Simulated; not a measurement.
# Simulated STM of Rh(110)-(2x1)-O added row, part 3 of 3

Aim: Tersoff-Hamann images and vacuum spectra of Rh(110)-(2x1)-O added row.

Plane-wave DFT, LDA, built-in PAW (the session's first sound run).

So far. Step 2 (Relaxation): The work function of the upper face is 5.27 eV. Step 3 (Band densities for the images): Over the biases and setpoints the corrugation runs from 0.60 to 1.1 Å.

## (5) Varying the input: efield.amplitude = -0.2

Level of this step: plane-wave DFT, LDA, built-in PAW; Tersoff-Hamann images.

Another changed input: it repeats the earlier run that gave the images with efield.amplitude to -0.2; its output block differs too.

File input.yaml:

```yaml
crystal:
  lattice:
    - [3.8, 0.0, 0.0]
    - [0.0, 5.374011537, 0.0]
    - [0.0, 0.0, 22.474011537]
  atoms:
    - { symbol: Rh, position: [0.0, 0.0, 0.3782146319] }
    - { symbol: Rh, position: [0.0, 0.5, 0.3782146319] }
    - { symbol: Rh, position: [0.5, 0.25, 0.43799492] }
    - { symbol: Rh, position: [0.5, 0.75, 0.43799492] }
    - { symbol: Rh, position: [0.0, 0.0, 0.4904125766] }
    - { symbol: Rh, position: [0.0, 0.5, 0.4950796818] }
    - { symbol: Rh, position: [0.5, 0.2535255155, 0.5523961448] }
    - { symbol: Rh, position: [0.5, 0.7464744845, 0.5523961448] }
    - { symbol: Rh, position: [0.0, 0.0, 0.6063448467] }
    - { symbol: O, position: [0.5, 0.0, 0.6249046597] }
kpoints:
  mp_grid: { grid: [16, 12, 1] }
hamiltonian:
  xc: lda
scf:
  occupations: { method: fermi_dirac, width: 0.05 }
  convergence: { dr2_threshold: 1.0e-09 }
  n_extra_bands: 22
efield:
  axis: 3
  dipole_correction: true
  ramp_position: 0.97
  ramp_width: 0.06
  amplitude: -0.2
output:
  band_densities: [{ e_range: [-1.0, 0] }, { e_range: [0, 1.0] }]
  write_potential: true
  write_density: true
  volumetric_format: npy
```

Launch:

```console
$ dft run input.yaml --threads 4 --pin off --max-ram 6144MiB --backend cpu --events-out ev --progress --plain --runs-dir out
```

Numbers of over 12 decimals in the logs are rounded to 6 here.

The program printed:

```text
[...]
Crystal: 10 atoms, lattice volume = 458.947 Å³
Basis set: ecut = 420 eV, 8919 PW (Γ)
Bands: 102, of which v1, the nominal top of the filled ones, is band 80 counted from 1 (79 counted from 0)
Symmetry: 4 space group operations
[...]
k-points: 63 of 192
[...]
SCF iter   1: F=—  HF=-57060.525125 eV  |F-HF|=—  |Δ(HF+E_count)|=         —  Δρ=6.89e-2  dr2=2.36e1  ethr=3.10e-3  p=-0.173 e·Å  D=-6.81e-2 V/Å  ΔV_dip=1.53 eV  dr2_dipole=7.22e-3  V_vac-E_F(+/−)=4.50/7.09 eV  ⟨swp⟩=8.3  Hψ=29781  notcnv=0  defer=172
[...]
SCF iter  15: F=-57054.236660 eV  HF=-57054.236660 eV  |F-HF|=2.26e-10  |Δ(HF+E_count)|=   2.90e-9  Δρ=1.42e-7  dr2=1.80e-10  ethr=1.00e-12  p=-0.210 e·Å  D=-8.27e-2 V/Å  ΔV_dip=1.86 eV  dr2_dipole=1.09e-11  V_vac-E_F(+/−)=3.84/6.10 eV  ⟨swp⟩=3.2  Hψ=13289  notcnv=0
SCF 1 converged in 15 iterations: F = -57054.236660 eV  dr2 = 1.80e-10
[...]
SCF converged after 15 iterations
Free energy (F): -57054.236660 eV
[...]
Internal energy: -57054.099473 eV  (E = F + TS)
E sigma→0 (E₀):  -57054.168067 eV
Entropy (-TS):   -0.137187 eV (-13.719 meV/atom)
Fermi energy:    2.494312 eV
Dipole field:    D = -0.082732 V/Å  (p = -0.209834 e·Å, saw-weighted, corrected)
Work function:   not extracted (applied field tilts the vacuum); planar V_es + V_field profile in the machine report
[...]
--- Band table (eV; the first three rows and the last of 63) ---
  k-point 0: bands = [... 76 lower, 2.5686, 2.6208, 2.6291, 2.7310, 2.7868, 2.8546, 3.0907, 3.2508, ... 18 higher]
  k-point 1: bands = [... 76 lower, 2.4592, 2.5981, 2.6454, 2.7597, 2.7906, 2.8289, 3.0188, 3.2210, ... 18 higher]
  k-point 2: bands = [... 76 lower, 2.2701, 2.4927, 2.6195, 2.6728, 2.8098, 2.8476, 2.9226, 3.1232, ... 18 higher]
  k-point 62: bands = [... 76 lower, 1.9154, 1.9268, 1.9852, 2.2707, 2.3377, 2.4376, 2.7127, 2.7907, ... 18 higher]
--- Band densities, each state counted as filled ---
  window                                       electrons  max residual (eV)  cut levels
  e_range: [-1, 0]                             15.395833             5.0e-6           0
  e_range: [0, 1]                              14.406250             4.9e-4           0
```

Elapsed: 37 s, on 4 threads of AMD EPYC 9R45, shared host; peak memory 3.3 GiB; 2.4 min of CPU time.

Numbers from this step:

```
energy at zero smearing : -57054.1681 eV
dipole along the normal : -0.2098 e·Å
decay constant at -1 V  : 1.292 Å⁻¹
decay constant at +1 V  : 1.181 Å⁻¹
```

Tip height over the top atom over a1 and a2. Constant current at the density 9.173e-06 e/Å^3, sample bias -1 V.

Values in Å, 12 rows by 16 columns, each cell a mean:
```
3.75 3.74 3.73 3.69 3.66 3.62 3.58 3.56 3.56 3.57 3.60 3.63 3.67 3.71 3.73 3.75
3.70 3.69 3.67 3.64 3.60 3.56 3.53 3.50 3.50 3.51 3.54 3.58 3.62 3.66 3.68 3.70
3.59 3.58 3.56 3.53 3.49 3.44 3.40 3.38 3.37 3.38 3.42 3.46 3.50 3.54 3.57 3.59
3.47 3.46 3.43 3.40 3.36 3.31 3.27 3.24 3.23 3.25 3.28 3.33 3.37 3.42 3.44 3.46
3.29 3.28 3.26 3.22 3.18 3.13 3.09 3.06 3.05 3.07 3.10 3.15 3.20 3.24 3.27 3.28
3.20 3.19 3.17 3.13 3.09 3.04 3.00 2.97 2.97 2.98 3.02 3.06 3.11 3.15 3.18 3.19
3.26 3.25 3.23 3.19 3.15 3.10 3.06 3.03 3.02 3.04 3.07 3.12 3.16 3.21 3.24 3.25
3.39 3.38 3.36 3.33 3.28 3.24 3.19 3.16 3.16 3.17 3.21 3.26 3.30 3.34 3.37 3.39
3.56 3.55 3.53 3.50 3.46 3.41 3.37 3.34 3.34 3.35 3.39 3.43 3.47 3.51 3.54 3.56
3.66 3.66 3.64 3.60 3.56 3.52 3.48 3.46 3.45 3.47 3.50 3.54 3.58 3.62 3.64 3.66
3.74 3.73 3.72 3.68 3.65 3.61 3.57 3.55 3.55 3.56 3.59 3.62 3.66 3.70 3.72 3.74
3.77 3.76 3.74 3.71 3.67 3.64 3.60 3.58 3.58 3.59 3.62 3.65 3.69 3.72 3.75 3.76
```
Columns: a1 from 0 to 0.963; rows upwards: a2 from 0 to 0.944.

Tip height over the top atom over a1 and a2. Constant current at the density 8.948e-06 e/Å^3, sample bias +1 V.

Values in Å, 12 rows by 16 columns, each cell a mean:
```
3.84 3.82 3.79 3.73 3.66 3.58 3.48 3.41 3.39 3.43 3.52 3.61 3.69 3.76 3.80 3.83
3.78 3.77 3.73 3.67 3.60 3.52 3.42 3.35 3.33 3.38 3.46 3.55 3.63 3.70 3.75 3.77
3.65 3.64 3.61 3.55 3.47 3.39 3.29 3.23 3.21 3.25 3.33 3.42 3.50 3.58 3.62 3.65
3.51 3.50 3.46 3.40 3.33 3.24 3.15 3.08 3.06 3.10 3.19 3.28 3.36 3.43 3.48 3.51
3.32 3.30 3.27 3.21 3.13 3.04 2.95 2.88 2.87 2.91 2.99 3.08 3.16 3.24 3.28 3.31
3.22 3.21 3.17 3.11 3.03 2.94 2.85 2.79 2.77 2.81 2.89 2.98 3.06 3.14 3.19 3.22
3.29 3.27 3.23 3.17 3.10 3.01 2.91 2.85 2.83 2.87 2.95 3.04 3.13 3.20 3.25 3.28
3.44 3.42 3.38 3.32 3.25 3.16 3.07 3.00 2.98 3.02 3.11 3.20 3.28 3.35 3.40 3.43
3.62 3.61 3.57 3.51 3.44 3.35 3.26 3.19 3.18 3.21 3.30 3.39 3.47 3.54 3.59 3.61
3.74 3.72 3.69 3.63 3.56 3.47 3.38 3.31 3.29 3.33 3.42 3.51 3.59 3.66 3.70 3.73
3.83 3.81 3.78 3.72 3.65 3.56 3.47 3.40 3.38 3.42 3.51 3.60 3.68 3.75 3.79 3.82
3.85 3.84 3.81 3.75 3.68 3.59 3.50 3.43 3.41 3.45 3.54 3.63 3.71 3.78 3.82 3.85
```
Columns: a1 from 0 to 0.963; rows upwards: a2 from 0 to 0.944.

| quantity | this run | earlier run | difference |
| --- | --- | --- | --- |
| dipole along the normal (e·Å) | -0.2098 | -0.03722 | -0.17 |
| decay constant at -1 V (Å⁻¹) | 1.292 | 1.375 | -0.083 |
| corrugation at -1 V, setpoint from 3.5 Å (Å) | 0.8176 | 0.8001 | 0.018 |
| decay constant at +1 V (Å⁻¹) | 1.181 | 1.277 | -0.096 |
| corrugation at +1 V, setpoint from 3.5 Å (Å) | 1.103 | 1.071 | 0.033 |

The applied field differs between the two, so the dipoles differ in any case.

Besides the dipole, what moves beyond 0.01 in its unit (for the dipole 0.5 % and 5e-5 e·Å, for corrugations under 0.1 Å a tenth of their size): decay constant at +1 V (-0.0965 Å⁻¹), decay constant at -1 V (-0.0827 Å⁻¹), corrugation at +1 V, setpoint from 3.5 Å (+0.033 Å) and corrugation at -1 V, setpoint from 3.5 Å (+0.0175 Å).

## (6) Results

| Quantity | Value |
| --- | --- |
| work function | 5.27 eV |
| filled states, sample bias -0.3 V, setpoint the mean density at 3.5 Å | corrugation 0.71 Å, highest over O |
| filled states, sample bias -1 V, setpoint the mean density at 3.5 Å | corrugation 0.80 Å, highest over Rh |
| filled states, sample bias -2 V, setpoint the mean density at 3.5 Å | corrugation 0.70 Å, highest over Rh |
| empty states, sample bias +0.3 V, setpoint the mean density at 3.5 Å | corrugation 0.93 Å, highest over Rh |
| empty states, sample bias +1 V, setpoint the mean density at 3.5 Å | corrugation 1.1 Å, highest over Rh |
| empty states, sample bias +2 V, setpoint the mean density at 3.5 Å | corrugation 0.60 Å, highest over Rh |

In words: The bright spots lie over O or, by bias and height, over Rh in the filled states and over Rh in the empty states, with corrugations from 0.60 to 1.1 Å. Between 3 and 5 Å the density falls as exp(−2κz) with κ from 1.08 to 1.39 Å⁻¹, so the current drops by a factor of 8.7 to 16 per ångström. The Tersoff-Hamann model takes an s-wave tip and leaves out forces between tip and sample. The in-plane cell was held at the value typed in, not relaxed. Spin-orbit coupling is left out, which matters for the bands of elements this heavy.

[Logs are printed without paths, hosts, clocks, repeated set-up lines and the standing remarks that a program may print on its own settings, such as how far it seeks lower states.]

[Hosts, paths, dates, database ids (printed as entryN), source tags and the programs' standing remarks are cut or masked in the printed files.]
